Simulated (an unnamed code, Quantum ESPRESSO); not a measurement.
# 2H-WSeTe, 1 layer against a metal electrode: the electrode's level over the Fermi level at a withheld member of a series

**Set-up.** Quantum ESPRESSO 7.5, PBE, GBRV ultrasoft. The slab is relaxed neutral under PBE-D3(BJ), then held. ESM with bc3: vacuum below and a metal electrode about 6 Å above the top atoms. Fermi-Dirac smearing of 0.004 Ry and a dense mesh. Charges are set per cell from the starting area. The series steps the charge of the slab (positive: electrons removed).

| charge of the slab | electrode's level over the Fermi level (eV) |
| --- | --- |
| 1 ×10¹³ e/cm² | 6.127 |
| 2 ×10¹³ e/cm² | 7.110 |
| 3 ×10¹³ e/cm² | 8.077 |
| 4.5 ×10¹³ e/cm² | 9.516 |
| 6 ×10¹³ e/cm² | 10.948 |
| 8 ×10¹³ e/cm² | 12.855 |

One more run was made and is withheld. What is the electrode's level over the Fermi level at 7 ×10¹³ e/cm²?

By hand: The rows at 6 ×10¹³ e/cm² and 8 ×10¹³ e/cm² give a slope of (12.855 − (10.948))/(8 − (6)) = 0.9535, so a straight line gives 11.902 eV. A parabola through these and the row at 4.5 ×10¹³ e/cm² gives 11.902 eV.

**The withheld run.** 11.901 eV. The line misses by +0.001 and the parabola by +0.001 eV. Both misses are under 5 % of the step from the nearer row.

**Limits.** Vacuum fills the gap; ions don't answer the charge; added electrons can spill towards the electrode at the most negative charges. Charges count on the starting cell, which the relaxation changed by some per cent. Members without a usable value, or on the other side of zero field or charge, are not listed.

Measured cost of this study's runs, whether or not they are used above (Quantum ESPRESSO's pw.x, SCF, PBE, TeWSe, 3 atoms, k-mesh 24×24×1, cutoff 40 Ry): 10 runs, 75 s to 2.1 min each, on 4 MPI ranks of Arm Neoverse V1, shared host.
